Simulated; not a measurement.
## Work function of Ir(100): what the settings cost and change: slab, setting 1 layer

Plane-wave DFT, PBE, built-in PAW.

A work function rests on the faint tail of the density, so the SCF threshold is tight. The slab grows from one layer, at fixed mesh and 18 Å of vacuum; then the vacuum is varied on one slab.

Input file input.yaml:

```yaml
crystal:
  lattice:
    - [2.7152900398, 0.0, 0.0]
    - [0.0, 2.7152900398, 0.0]
    - [0.0, 0.0, 18.0]
  atoms:
    - { symbol: Ir, position: [0.5, 0.5, 0.5] }
kpoints:
  mp_grid: { grid: [15, 15, 1] }
hamiltonian:
  xc: pbe
scf:
  occupations: { method: fermi_dirac, width: 0.1 }
  convergence: { dr2_threshold: 1.0e-09 }
efield:
  axis: 3
  dipole_correction: true
  ramp_position: 0.97
  ramp_width: 0.06
output:
  write_potential: true
  write_density: true
  volumetric_format: npy
  elf: true
```

On the command line:

```sh
dft run input.yaml --threads 2 --pin off --max-ram 3072MiB --backend cpu --events-out ev --progress --plain --runs-dir out
```

**Question.** What does this run give for the work function, upper face; and electron's electrostatic potential energy less the Fermi level against z?

In the vacuum the potential turns flat, and its height over the Fermi level, 6.17 eV, is the work function of the face beside that plateau.

Electrostatic potential energy in the ca plane at fractional y = 0.500, with atoms of Ir within 0.2 Å of it. With pseudopotentials it is smooth inside the atoms' cores, unlike the true potential.

ELF in the ca plane at fractional y = 0.500, with atoms of Ir within 0.2 Å of it. It is the smooth field of the valence electrons, not physical close to the nuclei.

Numbers from this step:

```
work function, upper face : 6.166 eV
```

Running mean over 1.92 Å of the planar mean; the ramp of the sawtooth is left out. Electron's electrostatic potential energy less the Fermi level against z:

```
z (Å)  electron's electrostatic potential energy less the Fermi level (eV)
 2.88                                                                 6.17
 3.17                                                                 6.17
 3.60                                                                 6.17
 3.89                                                                 6.17
 4.18                                                                 6.17
 4.46                                                                 6.17
 4.90                                                                 6.16
 5.18                                                                 6.16
 5.47                                                                 6.16
 5.90                                                                 6.13
 6.19                                                                 6.09
 6.48                                                                 5.99
 6.91                                                                 5.57
 7.20                                                                 4.78
 7.49                                                                 2.99
 7.78                                                              -0.0472
 8.21                                                                -5.74
 8.50                                                                -9.00
 8.78                                                                -10.9
 9.22                                                                -10.9
 9.50                                                                -9.00
 9.79                                                                -5.74
10.22                                                              -0.0472
10.51                                                                 2.99
10.80                                                                 4.78
11.09                                                                 5.57
11.52                                                                 5.99
11.81                                                                 6.09
12.10                                                                 6.13
12.53                                                                 6.16
12.82                                                                 6.16
13.10                                                                 6.16
13.54                                                                 6.17
13.82                                                                 6.17
14.11                                                                 6.17
14.40                                                                 6.17
14.83                                                                 6.17
15.12                                                                 6.17
```

Valence density in the ca plane at fractional y = 0.500, with atoms of Ir within 0.2 Å of it.

Ten steps, logarithmic in the rise over the least value, from '0' (0.0 e/Å³) to '9' (8.9 e/Å³), each cell a mean:
```
00000000000000000001344321000000000000000000
00000000000000000012467631000000000000000000
00000000000000000013699852000000000000000000
00000000000000000014799962100000000000000000
00000000000000000013799852000000000000000000
00000000000000000013588742000000000000000000
00000000000000000012355421000000000000000000
00000000000000000001233321000000000000000000
```
Columns run along c (18.0 Å), rows up along a (2.7 Å). Atoms in or near the plane, at fractional coordinates: Ir at (0.50, 0.50).

Ten even steps from '0' (-47 eV) to '9' (3 eV), each cell a mean:
```
99999999999999999999877899999999999999999999
99999999999999999998621489999999999999999999
99999999999999999998300069999999999999999999
99999999999999999997100059999999999999999999
99999999999999999998200059999999999999999999
99999999999999999998500279999999999999999999
99999999999999999999855689999999999999999999
99999999999999999999988899999999999999999999
```
Columns run along c (18.0 Å; values clipped at the 3rd and 97th percentile), rows up along a (2.7 Å). Atoms in or near the plane, at fractional coordinates: Ir at (0.50, 0.50).

Ten even steps from '0' (0.00) to '9' (0.67), each cell a mean:
```
00000000000000000124444443100000000000000000
00000000000000000234577544210000000000000000
00000000000000001245799865310000000000000000
00000000000000001356986976420000000000000000
00000000000000001356898975420000000000000000
00000000000000001244589754310000000000000000
00000000000000000134455443210000000000000000
00000000000000000124544543100000000000000000
```
Columns run along c (18.0 Å), rows up along a (2.7 Å). Atoms in or near the plane, at fractional coordinates: Ir at (0.50, 0.50).

Wall times in the study that this comes from, which may hold more runs than are used here (SCF, PBE, Ir, k-mesh 15×15×1, cutoff 420 eV), all on 2 threads of Arm Neoverse N1, shared host:

| atoms | runs | wall time |
| --- | --- | --- |
| 1 | 1 | 8.4 s |
| 2 | 1 | 17 s |
| 3 | 1 | 33 s |
| 4 | 1 | 48 s |
| 5 | 1 | 62 s |
| 6 | 1 | 72 s |
| 8 | 1 | 2 min |
| 10 | 1 | 3.2 min |
| 13 | 1 | 5.3 min |
| 7 | 3 | 71 s to 1.8 min each |

[Logs are printed without paths, hosts, clocks, repeated set-up lines and the standing remarks that a program may print on its own settings, such as how far it seeks lower states.]

[Hosts, paths, dates, database ids (printed as entryN), source tags and the programs' standing remarks are cut or masked in the printed files.]

[Maps of the electrostatic potential energy from the program leave out the sawtooth potential of an applied field or a dipole correction, so their vacuum need not be flat; planar profiles and work functions include it.]
